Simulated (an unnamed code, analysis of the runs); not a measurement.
## (CH2)3 chain with methyl sulfide ends, between Cu electrodes: current against bias, fitted and tested on a withheld row

System: (CH2)3 chain with methyl sulfide ends, between Cu electrodes, 47 Cu, 2 S, 5 C and 12 H in the cell. Electrodes: Cu; the apex atoms were set 9.162 Å apart; the free molecule is CSCCCSC. Cell as run: a = 7.700, b = 7.700, c = 21.443 Å, angles 90.0, 90.0, 60.0°, 66 atoms.

Method: DFT PBE, plane waves, PAW; relaxation of a junction, electrodes held but for their tips; Landauer integrals over the computed T(E), interpolated linearly between its energies (unnamed code). The program's warnings: lead step over 25 meV and xc potential rough in thin density. Semilocal functionals put a molecule's frontier levels too near the Fermi level, so conductances off resonance usually come out too high. The energy step of 0.05 eV was too wide for the program's own thermal average, so the values at 300 K come from a linear interpolation of T(E) and are rough where T(E) is steep. The mesh of 4 × 4 points across the current is coarse: where the lead's channel count steps, T(E) can show bumps that belong to the mesh. A cell with an odd number of electrons ran without spin; a level of the scatterer near the Fermi level could split if spin were allowed.

Current from the zero-bias T(E). The two levels move by half the bias each and T(E) is held rigid.

Results; the value marked ? is withheld:

| bias (V) | current (μA) |
| --- | --- |
| 0 | 0.0000 |
| 0.1 | 0.0582 |
| 0.2 | 0.1209 |
| 0.3 | 0.1829 |
| 0.4 | 0.2406 |
| 0.5 | 0.2953 |
| 0.6 | 0.3488 |
| 0.7 | 0.4022 |
| 0.8 | 0.4561 |
| 0.9 | 0.5107 |
| 1 | 0.5668 |
| 1.1 | 0.6252 |
| 1.2 | 0.6876 |
| 1.3 | 0.7573 |
| 1.4 | ? |

Q: Fit the rows given and predict the current at bias = 1.4 V.

**Law.** With a transmission fixed at zero bias and a window split evenly, the current is odd in the bias: the first term is the conductance and the next ones follow the change of the transmission across the window. In symbols, I = c1 V + c3 V³ + c5 V⁵, with current in μA.

**Fit.** Least squares on 13 rows gives c1 = 0.607701, c3 = -0.081387 and c5 = 0.039584.

| bias (V) | computed | fit | computed − fit |
| --- | --- | --- | --- |
| 0.1 | 0.0582 | 0.06069 | -0.00249 |
| 0.2 | 0.1209 | 0.12090 | 0.00000 |
| 0.3 | 0.1829 | 0.18021 | 0.00269 |
| 0.4 | 0.2406 | 0.23828 | 0.00232 |
| 0.5 | 0.2953 | 0.29491 | 0.00039 |
| 0.6 | 0.3488 | 0.35012 | -0.00132 |
| 0.7 | 0.4022 | 0.40413 | -0.00193 |
| 0.8 | 0.4561 | 0.45746 | -0.00136 |
| 0.9 | 0.5107 | 0.51097 | -0.00027 |
| 1 | 0.5668 | 0.56590 | 0.00090 |
| 1.1 | 0.6252 | 0.62390 | 0.00130 |
| 1.2 | 0.6876 | 0.68710 | 0.00050 |
| 1.3 | 0.7573 | 0.75818 | -0.00088 |

In this fit the linear term is a conductance of 0.00784 G₀ (G₀ = 77.48 μS).

**Prediction.** At bias = 1.4 V the law predicts 0.84035 μA. The computed value is 0.8401 μA, 0.00025 below the prediction (under 0.1 % of it). The row lies beyond the fitted rows, so this is an extrapolation. The miss is smaller than the rms residual of the fit, 0.00152.

Run time: 38 s on 1 × NVIDIA GB200 (shared by up to 2 runs) with 16 threads of Arm Neoverse V2, shared host (unnamed code, SCF, transmission and DOS, PBE, Cu47H12C5S2, 66 atoms, k-mesh 4×4×1, cutoff 420 eV).

[Hosts, paths, dates, database ids (printed as entryN), source tags and the programs' standing remarks are cut or masked in the printed files.]
